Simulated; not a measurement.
# NbC/SiC/TiC: conductance against the thickness of the layer, part 6 of 6

Aim: the conductance of NbC/SiC/TiC junctions as the barrier thickens. The lower electrode is NbC rock salt(111), the upper one TiC rock salt(111); the barrier is SiC zinc blende(111) (whole bilayers). In the first transport cell, after relaxation, the nearest pair of electrode and barrier is C–C at 3.04 Å, at a slant, too long for a bond, at the lower face and C–Si at 1.87 Å, along the normal, at the upper one. A gap without bonds adds to the barrier. All share a net of side 3.182 Å, which strains the lower electrode by +0.0 %, the upper one by +3.9 % and the barrier by +2.7 %, against typed lattice constants near PBE's. The first steps treat the bulk electrodes alone.

PBE DFT, plane waves, PAW files (the session's first sound run).

So far. Step 10 (Conductance, atomic planes in the barrier 12, gap …): G = 2.8e12 S/m² (1/G = 0.358 Ω µm²), 0.37 times the step before of this kind. The largest error estimate is 100 %, from the leads' potential steps. In the worse lead the potential repeats within 66 meV, which the program flags as too much for a lead, so G carries that doubt. Step 12 (Fit against thickness): From the end points alone, β = ln(1.36e+14 / 2.8e+12) / 9.99 Å = 3.88 / 9.99 Å = 0.39 Å⁻¹.

### 14. The same cell, other settings, 34 atoms

This step: PBE DFT, plane waves, PAW files; ballistic transmission by layer matching between semi-infinite leads; changed: output.transmission.e_range = [0, 2], output.transmission.de = 0.05.

System of this step: NbC/SiC/TiC. The cell holds 34 atoms: 18 C, 7 Nb, 2 Si and 7 Ti. Its edges and angles: a = 3.182 Å, b = 3.182 Å, c = 55.826 Å, α = 90.0°, β = 90.0°, γ = 120.0°. Regions: left electrode, 15 atoms (8 C and 7 Nb); barrier, 4 atoms (2 C and 2 Si); right electrode, 15 atoms (8 C and 7 Ti). Vacuum lies along c.

This run repeats an earlier one, its twin (the conductance run, 4 atomic planes between the electrodes), with two settings changed (output.transmission.e_range, output.transmission.de; files written aside). It is meant to test what the energy window and step decide. Where the input is shown as a difference, that is against the step before, not the twin.

File input.yaml:

```yaml
crystal:
  lattice:
    - [3.182, 0.0, 0.0]
    - [-1.591, 2.7556928348, 0.0]
    - [0.0, 0.0, 55.8264983541]
  atoms:
    - { symbol: C, position: [0.66666667, 0.33333333, 0.1253884841] }
    - { symbol: Nb, position: [0.0, 0.0, 0.1485241958] }
    - { symbol: C, position: [0.33333333, 0.66666667, 0.1716599075] }
    - { symbol: Nb, position: [0.66666667, 0.33333333, 0.1947956192] }
    - { symbol: C, position: [0.0, 0.0, 0.2179313309] }
    - { symbol: Nb, position: [0.33333333, 0.66666667, 0.2410670426] }
    - { symbol: C, position: [0.66666667, 0.33333333, 0.2642027543] }
    - { symbol: Nb, position: [0.0, 0.0, 0.287338466] }
    - { symbol: C, position: [0.33333333, 0.66666667, 0.3104741777] }
    - { symbol: Nb, position: [0.66666667, 0.33333333, 0.3336098894] }
    - { symbol: C, position: [0.0, 0.0, 0.3567456011] }
    - { symbol: Nb, position: [0.33333333, 0.66666667, 0.3798813128] }
    - { symbol: C, position: [0.66666667, 0.33333333, 0.4030170246] }
    - { symbol: Nb, position: [0.0, 0.0, 0.4261527363] }
    - { symbol: C, position: [0.33333333, 0.66666667, 0.4440274233] }
    - { symbol: C, position: [0.66666667, 0.33333333, 0.4874249932] }
    - { symbol: Si, position: [0.0, 0.0, 0.4935536334] }
    - { symbol: C, position: [0.0, 0.0, 0.5289399489] }
    - { symbol: Si, position: [0.33333333, 0.66666667, 0.5402131793] }
    - { symbol: C, position: [0.33333333, 0.66666667, 0.5737033833] }
    - { symbol: Ti, position: [0.66666667, 0.33333333, 0.5898690134] }
    - { symbol: C, position: [0.0, 0.0, 0.6117722828] }
    - { symbol: Ti, position: [0.33333333, 0.66666667, 0.6336755522] }
    - { symbol: C, position: [0.66666667, 0.33333333, 0.6555788216] }
    - { symbol: Ti, position: [0.0, 0.0, 0.6774820911] }
    - { symbol: C, position: [0.33333333, 0.66666667, 0.6993853605] }
    - { symbol: Ti, position: [0.66666667, 0.33333333, 0.7212886299] }
    - { symbol: C, position: [0.0, 0.0, 0.7431918994] }
    - { symbol: Ti, position: [0.33333333, 0.66666667, 0.7650951688] }
    - { symbol: C, position: [0.66666667, 0.33333333, 0.7869984382] }
    - { symbol: Ti, position: [0.0, 0.0, 0.8089017076] }
    - { symbol: C, position: [0.33333333, 0.66666667, 0.8308049771] }
    - { symbol: Ti, position: [0.66666667, 0.33333333, 0.8527082465] }
    - { symbol: C, position: [0.0, 0.0, 0.8746115159] }
kpoints:
  mp_grid: { grid: [12, 12, 1] }
scf:
  occupations: { method: fermi_dirac, width: 0.1 }
  max_iter: 150
hamiltonian:
  xc: pbe
output:
  transmission:
    kmesh: [30, 30]
    e_range: [0, 2]
    de: 0.05
    leads: [[6, 8], [26, 28]]
```

On the command line:

```sh
$ dft run input.yaml --threads 4 --pin off --max-ram 12288MiB --backend cpu --events-out ev --progress --plain --runs-dir out
```

Numbers of over 12 decimals in the logs are rounded to 6 here.

What it wrote:

```text
[...]
Crystal: 34 atoms, lattice volume = 489.521 Å³
Basis set: ecut = 420 eV, 9679 PW (Γ)
Bands: 162, of which v1, the nominal top of the filled ones, is band 128 counted from 1 (127 counted from 0)
Symmetry: 6 space group operations
[...]
k-points: 19 of 144 (time reversal used)
[...]
SCF iter   1: F=—  HF=-55158.042820 eV  |F-HF|=—  |Δ(HF+E_count)|=         —  Δρ=1.71e-2  dr2=2.39e2  ethr=1.77e-3  ⟨swp⟩=6.9  Hψ=14123  notcnv=0
[...]
SCF iter  11: F=-55157.244792 eV  HF=-55157.244792 eV  |F-HF|=2.45e-8  |Δ(HF+E_count)|=   2.09e-9  Δρ=1.42e-6  dr2=2.89e-8  ethr=3.92e-11  ⟨swp⟩=10.2  Hψ=8384  notcnv=0
SCF 1 converged in 11 iterations: F = -55157.244792 eV  dr2 = 2.89e-8
[...]
transmission: 404 of 4004 steps passed
transmission: 803 of 4004 steps passed
[...]
transmission: 4004 of 4004 steps passed
SCF converged after 11 iterations
Free energy (F): -55157.244792 eV
[...]
Internal energy: -55156.771279 eV  (E = F + TS)
E sigma→0 (E₀):  -55157.008036 eV
Entropy (-TS):   -0.473513 eV (-13.927 meV/atom)
Fermi energy:    9.533103 eV
[...]
--- Band table (eV; the first three rows and the last of 19) ---
  k-point 0: bands = [... 124 lower, 9.5731, 9.6522, 9.8482, 9.8482, 9.9215, 9.9215, 9.9680, 10.0867, ... 30 higher]
  k-point 1: bands = [... 124 lower, 9.5798, 9.7193, 9.7683, 9.8038, 9.8808, 9.8918, 10.0333, 10.0825, ... 30 higher]
  k-point 2: bands = [... 124 lower, 9.1517, 9.4420, 9.5199, 9.5494, 9.6674, 9.7333, 9.8440, 9.9772, ... 30 higher]
  k-point 18: bands = [... 124 lower, 9.0490, 9.0757, 9.3801, 9.5943, 10.3742, 10.3819, 10.3830, 10.7860, ... 30 higher]
--- Transmission ---
  basis      : 85 plane waves across, 44 finite elements along
  points     : 91, standing for a mesh of 30 x 30
[...]
channels       : 1.273333e0 a spin
[...]
slowest decay  : 0.1761 /Å at (0.3333, 0.3000)
[...]
channels       : 4.166667e-1 a spin
[...]
slowest decay  : 0.0117 /Å at (0.4000, 0.1000)
  junction   : crystal 0 to crystal 1, 15.93 to 40.19 Å
    transmission   : 1.489518e-1 a spin
[...]
```

It took 3.7 min on 4 threads of Arm Neoverse V2, shared host; peak memory 2.4 GiB; 14 min of CPU time.

Numbers from this step:

```
free energy                                         : -55157.2448 eV
Fermi energy                                        : 9.533 eV
transmission at the Fermi level (a spin, zone mean) : 0.1490
potential step in the lower lead                    : 65.2 meV
potential step in the upper lead                    : 34.9 meV
```

One spin. Transmission, zone mean against energy, zero at the Fermi level:

```csv
energy (eV),"transmission, zone mean"
0.000,0.149
0.050,0.179
0.150,0.231
0.200,0.249
0.300,0.307
0.350,0.302
0.400,0.259
0.500,0.183
0.550,0.163
0.600,0.143
0.700,0.116
0.750,0.102
0.850,0.0810
0.900,0.0708
0.950,0.0637
1.050,0.0521
1.100,0.0464
1.150,0.0422
1.250,0.0353
1.300,0.0331
1.400,0.0258
1.450,0.0238
1.500,0.0222
1.600,0.0214
1.650,0.0201
1.700,0.0189
1.800,0.0192
1.850,0.0165
1.950,0.0143
2.000,0.0139
```

One spin. The open channels, zone mean by energy, zero at the Fermi level:

```csv
energy (eV),lower lead,upper lead
0.000,1.27,0.417
0.050,1.26,0.463
0.100,1.27,0.49
0.150,1.27,0.523
0.200,1.29,0.52
0.250,1.38,0.56
0.300,1.41,0.627
0.400,1.42,0.647
0.450,1.44,0.678
0.500,1.43,0.751
0.550,1.46,0.804
0.600,1.47,0.838
0.650,1.56,0.878
0.700,1.59,0.896
0.750,1.58,0.956
0.800,1.60,1.01
0.850,1.62,1.04
0.900,1.64,1.04
0.950,1.70,1.05
1.050,1.72,1.12
1.100,1.78,1.13
1.150,1.80,1.15
1.200,1.84,1.15
1.250,1.88,1.15
1.300,1.90,1.25
1.350,1.68,1.27
1.400,1.67,1.28
1.450,1.66,1.31
1.500,1.72,1.31
1.550,1.82,1.35
1.600,1.90,1.39
1.700,1.98,1.41
1.750,2.07,1.45
1.800,2.15,1.45
1.850,2.24,1.53
1.900,2.30,1.56
1.950,2.35,1.57
2.000,2.36,1.57
```

Transmission over k1 and k2. At 0.0000 eV from the Fermi level.

Ten even steps from '_' (0.000) to '@' (0.949), each cell a mean:
```
______::..________________==________________________________
__..____++==______________##--____::________________________
____==--++**##____________@@**====++________________________
______++##**%%@@__________##%%**##%%________________________
________==@@@@@@==________..##@@@@@@________________________
__________..--++::____________--++--________________________
____________________________________________________________
________________________::==::______________________________
____::..::..__________--::::::--::..__________..::::..______
__..--**%%%%**::______==..%%%%%%==--..______==@@@@##++::____
______..++**%%%%..____..::%%%%##%%**::______--@@%%**==______
______::++**%%@@==______::::**%%%%%%..--______==%%%%##++::__
______..::======..________::::++====..==________..====----..
______________________________..::==::..____________________
____________________________________________________________
__________________________..--..____________..--..__________
__________________________%%@@%%++__________==@@%%%%..______
__________________________@@####@@++________..@@%%##%%--____
__________________________**++++##@@__________--@@**++++==__
__________________________--..__==##______________**==__..::
__________________________________==________________--::____
__________________________________..________________________
```
Columns: k1 (b1) from -0.5 to 0.467; rows upwards: k2 (b2) from -0.5 to 0.467.

The transmission at the Fermi level, both spins, is 0.298 against 0.303 in the twin: a change of -2 %, at 1.4 times the CPU time.

### 15. Outcome

```yaml
1_g_at_7p24_a_gap: 0.00737 Ω um²
1_g_at_17p2_a_gap: 0.358 Ω um²
decay_constant_beta: 0.38 Å⁻¹
```

What this shows: A fit of ln G against d gives β = 0.38 Å⁻¹, and step by step the slopes are 0.44, 0.39, 0.33 and 0.40 Å⁻¹. They differ by more than a fifth, so the fit is an average; how much of this is a real bend and how much error of the runs wasn't traced. A transmission of 0.045 across 9.7 Å is too high for tunnelling deep in a gap, so the spacer works as a low barrier at best. The program's largest error estimate on these conductances is 102 %, from the leads' potential steps, in the run that gave 1.7e13 S/m², so that value may be off by a large factor, and what is derived from it shares the doubt. In 5 of these 5 runs a lead's potential steps by more than 25 meV, which the program flags as too much. No spin-orbit coupling, phonons, disorder or image charges enter; the interfaces are ordered, one cell wide and lattice-matched by strain. Semilocal gaps are too small, which can bring a band edge of the barrier nearer to the Fermi level than it is.

[Logs are printed without paths, hosts, clocks, repeated set-up lines and the standing remarks that a program may print on its own settings, such as how far it seeks lower states.]

[Hosts, paths, dates, database ids (printed as entryN), source tags and the programs' standing remarks are cut or masked in the printed files.]
